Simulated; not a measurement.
# The perfect armchair germanene nanoribbon (N = 4, H edges)

Wanted: the relaxed geometry and the bands of the armchair germanene nanoribbon (N = 4, H edges).

Method: DFT PBE, plane waves, PAW; relaxation of a wire's period, in the first sound run; inputs show where later runs differ.

## Step 1: The starting structure

The cell holds 12 atoms: 8 Ge and 4 H. Cell: a = 15.747 Å, b = 7.670 Å, c = 7.080 Å, α = 90.0°, β = 90.0°, γ = 90.0°. Vacuum lies along a and b. The structure's axis is c.

As a file:

```cif
data_structure
_symmetry_space_group_name_H-M 'P 1'
_symmetry_Int_Tables_number 1
_cell_length_a 15.7470
_cell_length_b 7.6700
_cell_length_c 7.0800
_cell_angle_alpha 90.000
_cell_angle_beta 90.000
_cell_angle_gamma 90.000
_cell_volume 855.12
loop_
_atom_site_label
_atom_site_type_symbol
_atom_site_fract_x
_atom_site_fract_y
_atom_site_fract_z
_atom_site_occupancy
Ge1 Ge 0.30531 0.54368 0.00000 1
Ge2 Ge 0.56489 0.54368 0.00000 1
Ge3 Ge 0.30531 0.45632 0.33333 1
Ge4 Ge 0.56489 0.45632 0.33333 1
H5 H 0.77773 0.54368 0.39336 1
H6 H 0.22226 0.45632 0.43997 1
Ge7 Ge 0.43510 0.54368 0.50000 1
Ge8 Ge 0.69468 0.54368 0.50000 1
Ge9 Ge 0.43510 0.45632 0.83333 1
Ge10 Ge 0.69468 0.45632 0.83333 1
H11 H 0.22226 0.54368 0.89336 1
H12 H 0.77773 0.45632 0.93997 1
```

## Step 2: Relaxation of atoms and period

Band widths follow the bond lengths, so the wire is relaxed first. The atoms and the third cell vector are free; the box across stays fixed as vacuum. A Fermi-Dirac smearing is set since the result may be a metal. The pressure printed is a third of the stress's trace over the whole box, vacuum included; only the stress along the axis is relaxed.

The input, input.yaml:

```yaml
crystal:
  lattice:
    - [15.747, 0.0, 0.0]
    - [0.0, 7.67, 0.0]
    - [0.0, 0.0, 7.08]
  atoms:
    - { symbol: Ge, position: [0.305308844, 0.543676662, 0.0] }
    - { symbol: Ge, position: [0.56489098, 0.543676662, 0.0] }
    - { symbol: Ge, position: [0.305308844, 0.456323338, 0.333333333] }
    - { symbol: Ge, position: [0.56489098, 0.456323338, 0.333333333] }
    - { symbol: H, position: [0.777726334, 0.543676662, 0.393361582] }
    - { symbol: H, position: [0.222264558, 0.456323338, 0.439971751] }
    - { symbol: Ge, position: [0.435099912, 0.543676662, 0.5] }
    - { symbol: Ge, position: [0.694682049, 0.543676662, 0.5] }
    - { symbol: Ge, position: [0.435099912, 0.456323338, 0.833333333] }
    - { symbol: Ge, position: [0.694682049, 0.456323338, 0.833333333] }
    - { symbol: H, position: [0.222264558, 0.543676662, 0.893361582] }
    - { symbol: H, position: [0.777726334, 0.456323338, 0.939971751] }
kpoints:
  mp_grid: { grid: [1, 1, 12] }
scf:
  occupations: { method: fermi_dirac, width: 0.05 }
hamiltonian:
  xc: pbe
relax:
  cell: { fix: [a, b, alpha, beta, gamma] }
  max_steps: 60
```

Command:

```console
$ dft run input.yaml --threads 8 --pin off --max-ram 16384MiB --backend cpu --events-out ev --progress --plain --runs-dir out
```

Numbers of over 12 decimals in the logs are rounded to 6 here.

The program printed:

```text
Engine: dft, x86_64-unknown-linux-gnu
Pseudopotentials: kind: paw
Pseudopotential: Ge, paw, valence charge 14, recommended cutoff 420 eV (normal), Ge.paw
Pseudopotential: H, paw, valence charge 1, recommended cutoff 420 eV (normal), H.paw
Functional definition: PBE
  parameter kappa = 0.804
  parameter beta = 0.066725
  exchange = pbe_x(kappa = kappa, mu = beta*pi^2/3)
  correlation = pbe_c(beta = beta)
Crystal: 12 atoms, lattice volume = 855.119 Å³
Basis set: ecut = 420 eV, 16735 PW (Γ), exchange–correlation on 216×108×96 points (8 copies of the dense FFT grid, shifted against one another)
Bands: 70, of which v1, the nominal top of the filled ones, is band 58 counted from 1 (57 counted from 0)
Symmetry: 4 space group operations
Space group: P2/c (ITA 13), of the structure as read, at distance tolerance 9.5e-5 Å
k-points: 7 of 12
Non-local potential: Ge, projectors of the file, l = 0: 2, l = 1: 2, l = 2: 3, l = 3: 1
Non-local potential: H, projectors of the file, l = 0: 2, l = 1: 1
PAW form: soft (Blöchl's): semilocal exchange-correlation on the pseudo side does not see the compensation charge
PAW one-centre angular grid: Ge, 590 points (default); XC on 64 Gauss nodes
PAW one-centre angular grid: H, 110 points (default); XC on 64 Gauss nodes
Initial density: superposition of atomic densities (neutral atoms: chi_scale 0, normalization atom), corrected by the library's trained network
Initial wavefunctions: pseudopotential atomic-orbital guess
Functional: x = pbe(κ = 0.804, μ = 0.219515), c = pbe(β = 0.066725)
SCF iter   1: F=—  HF=-34417.212353 eV  |F-HF|=—  |Δ(HF+E_count)|=         —  Δρ=1.76e-3  dr2=7.54e-2  ethr=1.77e-3  ⟨swp⟩=7.1  Hψ=1954  notcnv=0  defer=2
preconditioner: auto → Resta (q_TF=auto, 1.956 Å⁻¹)  ε∞=2.0  [insulator: Δε(μ)=0.772 eV  Ē_g=7.542 eV  σ=0.050 eV  W_gap=1.00  n_scr=108 (ndim 8)  ℏωp=7.6 eV  f_vac=0.645  D(μ)=0.01/eV (n_scr^D=0)  ε∞_Penn≈2.0  vacuum switching on, ρ_ref=4.1e-3 e/Å³]
SCF iter   2: F=—  HF=-34417.207641 eV  |F-HF|=—  |Δ(HF+E_count)|=   4.71e-3  Δρ=8.23e-4  dr2=1.19e-2  ethr=6.50e-5  ⟨swp⟩=2.0  Hψ=692  notcnv=0  defer=29
SCF iter   3: F=—  HF=-34417.217717 eV  |F-HF|=—  |Δ(HF+E_count)|=   1.01e-2  Δρ=3.13e-4  dr2=2.27e-3  ethr=1.03e-5  ⟨swp⟩=3.1  Hψ=906  notcnv=0  defer=29
SCF iter   4: F=—  HF=-34417.220073 eV  |F-HF|=—  |Δ(HF+E_count)|=   2.36e-3  Δρ=1.43e-4  dr2=1.09e-3  ethr=1.96e-6  ⟨swp⟩=2.0  Hψ=846  notcnv=0  defer=29
SCF iter   5: F=—  HF=-34417.220136 eV  |F-HF|=—  |Δ(HF+E_count)|=   6.32e-5  Δρ=5.33e-5  dr2=4.50e-5  ethr=9.38e-7  ⟨swp⟩=2.0  Hψ=532  notcnv=0  defer=29
SCF iter   6: F=—  HF=-34417.220351 eV  |F-HF|=—  |Δ(HF+E_count)|=   2.15e-4  Δρ=2.51e-5  dr2=5.69e-6  ethr=3.88e-8  ⟨swp⟩=3.0  Hψ=930  notcnv=0  defer=29
SCF iter   7: F=—  HF=-34417.220359 eV  |F-HF|=—  |Δ(HF+E_count)|=   8.15e-6  Δρ=4.53e-6  dr2=2.02e-7  ethr=4.90e-9  ⟨swp⟩=2.0  Hψ=591  notcnv=0  defer=29
SCF iter   8: F=-34417.220360 eV  HF=-34417.220360 eV  |F-HF|=1.10e-7  |Δ(HF+E_count)|=   4.13e-7  Δρ=1.05e-6  dr2=1.19e-8  ethr=8.62e-11  ⟨swp⟩=4.1  Hψ=1457  notcnv=0
SCF 1 converged in 8 iterations: F = -34417.220360 eV  dr2 = 1.19e-8
  greatest PAW one-centre occupation: 0.998 electrons in one spin orbital (limit 2), on the Ge atom at site 7 (counted from 0), in its partial waves of l = 2
relax step   1: F+E_penalty+E_count = -34417.22035981 eV  Δ(F+E_penalty+E_count) = +0.000e0 eV  max|allowed force component| = 1.280e0 eV/Å  Δτ_max = 0.0000 Å  P = -0.371 GPa  Ω = 855.119 Å³  fix = [a, b, alpha, beta, gamma]  reactions: a -0.374, b +0.238 GPa; alpha -0.188 GPa/rad  (8 SCF iters, dr2 threshold 1.00e-7 eV, accepted)
Crystal: 12 atoms, lattice volume = 845.916 Å³
Basis set: ecut = 420 eV, 16563 PW (Γ), exchange–correlation on 216×108×96 points (8 copies of the dense FFT grid, shifted against one another)
Initial density: handed on by an earlier stage of this run
Initial wavefunctions: those handed on with the density
iter 1 solved again at ethr=3.19e-4 eV; its pass at ethr=3.10e-3 eV (dr2=3.70e-1 eV) is discarded
SCF iter   1: F=—  HF=-34417.711806 eV  |F-HF|=—  |Δ(HF+E_count)|=         —  Δρ=8.36e-3  dr2=3.77e-1  ethr=3.19e-4  ⟨swp⟩=2.3  Hψ=2402  notcnv=0
preconditioner: auto → Resta (q_TF=auto, 1.959 Å⁻¹)  ε∞=2.0  [insulator: Δε(μ)=0.783 eV  Ē_g=7.716 eV  σ=0.050 eV  W_gap=1.00  n_scr=100 (ndim 8)  ℏωp=7.7 eV  f_vac=0.650  D(μ)=0.00/eV (n_scr^D=0)  ε∞_Penn≈2.0  vacuum switching on, ρ_ref=4.3e-3 e/Å³]
SCF iter   2: F=—  HF=-34417.662582 eV  |F-HF|=—  |Δ(HF+E_count)|=   4.92e-2  Δρ=4.11e-3  dr2=8.50e-2  ethr=3.19e-4  ⟨swp⟩=3.1  Hψ=680  notcnv=0
SCF iter   3: F=—  HF=-34417.654950 eV  |F-HF|=—  |Δ(HF+E_count)|=   7.63e-3  Δρ=6.28e-4  dr2=3.55e-3  ethr=7.33e-5  ⟨swp⟩=2.7  Hψ=682  notcnv=0
SCF iter   4: F=—  HF=-34417.654697 eV  |F-HF|=—  |Δ(HF+E_count)|=   2.53e-4  Δρ=1.46e-4  dr2=2.03e-4  ethr=3.06e-6  ⟨swp⟩=2.0  Hψ=896  notcnv=0
SCF iter   5: F=—  HF=-34417.654955 eV  |F-HF|=—  |Δ(HF+E_count)|=   2.58e-4  Δρ=4.81e-5  dr2=3.45e-5  ethr=1.75e-7  ⟨swp⟩=2.0  Hψ=896  notcnv=0
SCF iter   6: F=—  HF=-34417.654998 eV  |F-HF|=—  |Δ(HF+E_count)|=   4.32e-5  Δρ=1.95e-5  dr2=1.18e-5  ethr=2.97e-8  ⟨swp⟩=2.0  Hψ=591  notcnv=0
SCF iter   7: F=—  HF=-34417.654998 eV  |F-HF|=—  |Δ(HF+E_count)|=   7.06e-7  Δρ=7.64e-6  dr2=1.48e-6  ethr=1.01e-8  ⟨swp⟩=3.0  Hψ=921  notcnv=0
SCF iter   8: F=-34417.654999 eV  HF=-34417.654999 eV  |F-HF|=6.67e-8  |Δ(HF+E_count)|=   1.03e-6  Δρ=2.42e-6  dr2=1.04e-7  ethr=1.03e-9  ⟨swp⟩=4.0  Hψ=1402  notcnv=0
SCF 2 converged in 8 iterations: F = -34417.654999 eV  dr2 = 1.04e-7
  greatest PAW one-centre occupation: 0.998 electrons in one spin orbital (limit 2), on the Ge atom at site 8 (counted from 0), in its partial waves of l = 2
relax step   2: F+E_penalty+E_count = -34417.65499864 eV  Δ(F+E_penalty+E_count) = -4.346e-1 eV  max|allowed force component| = 2.744e-1 eV/Å  Δτ_max = 0.1939 Å  P = +0.153 GPa  Ω = 845.916 Å³  energy of the carried Pulay correction = +8.747e-4 eV  fix = [a, b, alpha, beta, gamma]  reactions: a +0.182, b +0.154 GPa; alpha +0.070 GPa/rad  (8 SCF iters, dr2 threshold 1.20e-6 eV, accepted)
Crystal: 12 atoms, lattice volume = 846.444 Å³
Basis set: ecut = 420 eV, 16575 PW (Γ), exchange–correlation on 216×108×96 points (8 copies of the dense FFT grid, shifted against one another)
iter 1 solved again at ethr=5.03e-5 eV; its pass at ethr=3.10e-3 eV (dr2=5.83e-2 eV) is discarded
SCF iter   1: F=—  HF=-34417.717715 eV  |F-HF|=—  |Δ(HF+E_count)|=         —  Δρ=3.19e-3  dr2=5.79e-2  ethr=5.03e-5  ⟨swp⟩=2.3  Hψ=2001  notcnv=0
[...]
SCF 3 converged in 6 iterations: F = -34417.705046 eV  dr2 = 8.02e-7
  greatest PAW one-centre occupation: 0.998 electrons in one spin orbital (limit 2), on the Ge atom at site 9 (counted from 0), in its partial waves of l = 2
relax step   3: F+E_penalty+E_count = -34417.70504591 eV  Δ(F+E_penalty+E_count) = -5.005e-2 eV  max|allowed force component| = 1.238e-1 eV/Å  Δτ_max = 0.0935 Å  P = +0.047 GPa  Ω = 846.444 Å³  energy of the carried Pulay correction = +8.243e-4 eV  fix = [a, b, alpha, beta, gamma]  reactions: a -0.091, b +0.198 GPa; alpha +0.016 GPa/rad  (6 SCF iters, dr2 threshold 1.20e-6 eV, accepted)
[...]
relax step   4: F+E_penalty+E_count = -34417.72233767 eV  Δ(F+E_penalty+E_count) = -1.729e-2 eV  max|allowed force component| = 1.065e-1 eV/Å  Δτ_max = 0.1528 Å  P = -0.005 GPa  Ω = 848.599 Å³  energy of the carried Pulay correction = +6.187e-4 eV  fix = [a, b, alpha, beta, gamma]  reactions: a -0.068, b +0.213 GPa; alpha +0.020 GPa/rad  (7 SCF iters, dr2 threshold 9.58e-7 eV, accepted)
[...]
relax step   5: F+E_penalty+E_count = -34417.72755305 eV  Δ(F+E_penalty+E_count) = -5.215e-3 eV  max|allowed force component| = 3.335e-2 eV/Å  Δτ_max = 0.0285 Å  P = +0.063 GPa  Ω = 846.807 Å³  energy of the carried Pulay correction = +7.897e-4 eV  fix = [a, b, alpha, beta, gamma]  reactions: a +0.003, b +0.220 GPa; alpha -0.018 GPa/rad  (5 SCF iters, dr2 threshold 7.09e-7 eV, accepted)
[...]
relax step   6: F+E_penalty+E_count = -34417.72830297 eV  Δ(F+E_penalty+E_count) = -7.499e-4 eV  max|allowed force component| = 4.259e-2 eV/Å  Δτ_max = 0.0263 Å  P = +0.072 GPa  Ω = 844.668 Å³  energy of the carried Pulay correction = +9.940e-4 eV  fix = [a, b, alpha, beta, gamma]  reactions: a -0.008, b +0.233 GPa; alpha -0.017 GPa/rad  (7 SCF iters, dr2 threshold 6.95e-8 eV, accepted)
[...]
relax step   7: F+E_penalty+E_count = -34417.72925253 eV  Δ(F+E_penalty+E_count) = -9.496e-4 eV  max|allowed force component| = 4.281e-3 eV/Å  Δτ_max = 0.0215 Å  P = +0.074 GPa  Ω = 845.518 Å³  energy of the carried Pulay correction = +9.127e-4 eV  fix = [a, b, alpha, beta, gamma]  reactions: a -0.003, b +0.228 GPa; alpha -0.007 GPa/rad  (6 SCF iters, dr2 threshold 1.13e-7 eV, accepted)
Initial wavefunctions: pseudopotential atomic-orbital guess (no wavefunctions were taken with the density)
iter 1 solved again at ethr=2.85e-7 eV; its pass at ethr=3.10e-3 eV (dr2=3.31e-4 eV) is discarded
SCF iter   1: F=—  HF=-34417.728450 eV  |F-HF|=—  |Δ(HF+E_count)|=         —  Δρ=1.05e-5  dr2=1.33e-7  ethr=2.85e-7  ⟨swp⟩=3.1  Hψ=3142  notcnv=0
eigensolver tolerance schedule: the retry pair's looser diagonalisation over-reported the residual by 2486.67 of it (diagonalisation noise at 0.30 of the residual, at the tolerance the schedule requests for it); recorded, not acted on — ethr = c·dr2/N_el stays at c = 1.0e-1
preconditioner: auto → Resta (q_TF=auto, 1.959 Å⁻¹)  ε∞=2.0  [insulator: Δε(μ)=0.864 eV  Ē_g=7.671 eV  σ=0.050 eV  W_gap=1.00  n_scr=100 (ndim 8)  ℏωp=7.7 eV  f_vac=0.648  D(μ)=0.00/eV (n_scr^D=0)  ε∞_Penn≈2.0  vacuum switching on, ρ_ref=4.3e-3 e/Å³]
SCF iter   2: F=—  HF=-34417.728416 eV  |F-HF|=—  |Δ(HF+E_count)|=   3.47e-5  Δρ=5.42e-6  dr2=3.77e-8  ethr=1.15e-10  ⟨swp⟩=3.9  Hψ=1275  notcnv=0
SCF iter   3: F=—  HF=-34417.728416 eV  |F-HF|=—  |Δ(HF+E_count)|=   2.38e-7  Δρ=1.68e-6  dr2=3.69e-8  ethr=3.25e-11  ⟨swp⟩=2.0  Hψ=899  notcnv=0
SCF iter   4: F=—  HF=-34417.728416 eV  |F-HF|=—  |Δ(HF+E_count)|=   1.64e-8  Δρ=5.92e-7  dr2=2.07e-9  ethr=3.18e-11  ⟨swp⟩=2.0  Hψ=896  notcnv=0
SCF iter   5: F=—  HF=-34417.728416 eV  |F-HF|=—  |Δ(HF+E_count)|=  7.28e-12  Δρ=2.36e-7  dr2=1.05e-9  ethr=1.79e-12  ⟨swp⟩=2.0  Hψ=896  notcnv=0
SCF iter   6: F=-34417.728416 eV  HF=-34417.728416 eV  |F-HF|=2.18e-11  |Δ(HF+E_count)|=  2.91e-11  Δρ=7.96e-8  dr2=3.45e-11  ethr=1.00e-12  ⟨swp⟩=3.0  Hψ=1883  notcnv=0
SCF 8 converged in 6 iterations: F = -34417.728416 eV  dr2 = 3.45e-11
relax step   8: F+E_penalty+E_count = -34417.72841583 eV  Δ(F+E_penalty+E_count) = +8.367e-4 eV  max|allowed force component| = 4.265e-3 eV/Å  Δτ_max = 0.0000 Å  P = +0.074 GPa  Ω = 845.518 Å³  fix = [a, b, alpha, beta, gamma]  reactions: a -0.005, b +0.228 GPa; alpha -0.007 GPa/rad  stress off target by 2.88e-3 GPa on what of the cell is left free  SCF on the basis re-selected at this cell (its energy is not comparable with the rows above)  (6 SCF iters)
basis re-selected at this cell: Δ(F+E_penalty+E_count) = +8.367e-4 eV, ΔP = -0.001 GPa vs the last step (what re-selecting the basis moved, of the pressure what is left beyond the Pulay correction that the steps carried, after the strain that the cell walked since its last selection, with what the two solves' SCF thresholds leave and, on support functions, any second-order correction that the steps lacked; it is no m [...]
SCF converged after 6 iterations
Free energy (F): -34417.728416 eV
Harris-Foulkes:  -34417.728416 eV  (|F-HF|=2.18e-11)
Internal energy: -34417.728342 eV  (E = F + TS)
E sigma→0 (E₀):  -34417.728379 eV
Entropy (-TS):   -0.000074 eV (-0.006 meV/atom)
Fermi energy:    -1.616879 eV
--- Per-component energies (eV) ---
  E_band       = -2314.388367
  E_kinetic    = 932.928197
  E_local      = -45957.689694  (includes V_loc(G=0)·N_el)
  E_nonlocal   = 3347.276562
  E_hartree    = 21203.129389
  E_xc         = -631.966345
  E_vxc        = -550.884128  (∫ρ·V_xc dr)
  E_paw        = -16153.347808  (= ΣΔE_a)
  E_vpaw       = -2492.276012  (= ΣTr[D̂ρ^β])
  E_aug_tail   = -0.002414  (compensation charges beyond the density's cutoff)
  E_ewald      = 2841.943771
  E_smearing   = -0.000074  (= −TS)
  E_closure    = -0.000000  (closes the sum)
  Σ components = -34417.728416   (vs F -34417.728416, Δ=0.00e0)
--- Forces (eV/Å), atoms counted from 1 ---
  atom   1  Ge    -0.00018714    -0.00073495    -0.00174361
  atom   2  Ge     0.00140352    -0.00322692     0.00426544
  atom   3  Ge    -0.00018714     0.00073495     0.00174361
  atom   4  Ge     0.00140352     0.00322692    -0.00426544
  atom   5  H     -0.00138395    -0.00068567     0.00020041
  atom   6  H      0.00138395     0.00068567    -0.00020041
  atom   7  Ge    -0.00140352    -0.00322692     0.00426544
  atom   8  Ge     0.00018714    -0.00073495    -0.00174361
  atom   9  Ge    -0.00140352     0.00322692    -0.00426544
  atom  10  Ge     0.00018714     0.00073495     0.00174361
  atom  11  H      0.00138395    -0.00068567     0.00020041
  atom  12  H     -0.00138395     0.00068567    -0.00020041
  max |Σ_I F_I| component: 6.51e-19 eV/Å
--- Stress (GPa, compression-positive) ---
       -0.004581       0.000000       0.000000
        0.000000       0.228002       0.006631
        0.000000       0.006631      -0.002882
  P = ⅓ Tr σ = 0.0735 GPa (0.735 kbar)
--- Relaxed structure (7 steps of the walk, 7 accepted, 1 SCFs on fresh bases) ---
  F+E_penalty+E_count = -34417.72841583 eV   max|allowed force component| = 4.265e-3 eV/Å   (the final SCF, on the basis selected at the relaxed cell)
  cell:  # Å, volume = 845.5182 Å³
    - [15.747, 0.0, 0.0]
    - [0.0, 7.67, 0]
    - [0.0, 0, 7.000511]
  atoms:
    - { symbol: Ge, position: [0.311573, 0.547177, 0.00641333] }
    - { symbol: Ge, position: [0.563690, 0.543985, -0.000448131] }
    - { symbol: Ge, position: [0.311573, 0.452823, 0.326920] }
    - { symbol: Ge, position: [0.563690, 0.456015, 0.333781] }
    - { symbol: H, position: [0.771680, 0.497217, 0.397915] }
    - { symbol: H, position: [0.228320, 0.502783, 0.435418] }
    - { symbol: Ge, position: [0.436310, 0.543985, 0.499552] }
    - { symbol: Ge, position: [0.688427, 0.547177, 0.506413] }
    - { symbol: Ge, position: [0.436310, 0.456015, 0.833781] }
    - { symbol: Ge, position: [0.688427, 0.452823, 0.826920] }
    - { symbol: H, position: [0.228320, 0.497217, 0.897915] }
    - { symbol: H, position: [0.771680, 0.502783, 0.935418] }
```

Elapsed: 9.2 s, on 8 threads of AMD EPYC 9R45, shared host; peak memory 2.3 GiB; 68 s of CPU time.

Step by step:

| step | energy less that of the first step (eV) | largest force component (eV/Å) | pressure (GPa) | volume (Å³) |
| --- | --- | --- | --- | --- |
| 1 | 0.0000 | 1.2798 | -0.37 | 855.12 |
| 2 | -0.4346 | 0.2744 | 0.15 | 845.92 |
| 3 | -0.4847 | 0.1238 | 0.05 | 846.44 |
| 4 | -0.5020 | 0.1065 | 0.00 | 848.60 |
| 5 | -0.5072 | 0.0334 | 0.06 | 846.81 |
| 6 | -0.5079 | 0.0426 | 0.07 | 844.67 |
| 7 | -0.5089 | 0.0043 | 0.07 | 845.52 |
| 8* | -0.5081 | 0.0043 | 0.07 | 845.52 |

Relaxation steps marked * repeat the geometry before them on a plane-wave basis chosen anew for their cell, so energy and pressure can jump there.

Forces are held to the 4 operations that the run works with; a distortion that breaks them can't arise in this run.

| cell as run | before | after | change |
| --- | --- | --- | --- |
| c (Å) | 7.080 | 7.001 | -1.1 % |

The atoms that moved most (Å, along periodic axes as changes of fractional coordinates times the final cell, across vacuum about the mean position):

| atom | dx | dy | dz | length |
| --- | --- | --- | --- | --- |
| H6 | 0.095 | 0.356 | -0.032 | 0.370 |
| H11 | 0.095 | -0.356 | 0.032 | 0.370 |
| H12 | -0.095 | 0.356 | -0.032 | 0.370 |
| H5 | -0.095 | -0.356 | 0.032 | 0.370 |
| Ge8 | -0.099 | 0.027 | 0.045 | 0.112 |
| Ge10 | -0.099 | -0.027 | -0.045 | 0.112 |
| Ge3 | 0.099 | -0.027 | -0.045 | 0.112 |
| Ge1 | 0.099 | 0.027 | 0.045 | 0.112 |

Numbers from this step:

```yaml
cell_length_along_the_wire: 7.001 Å
```

The cell's length comes to 7.001 Å with spin left out.

(Continued in part 2 of 4.)

[Logs are printed without paths, hosts, clocks, repeated set-up lines and the standing remarks that a program may print on its own settings, such as how far it seeks lower states.]

[Hosts, paths, dates, database ids (printed as entryN), source tags and the programs' standing remarks are cut or masked in the printed files.]
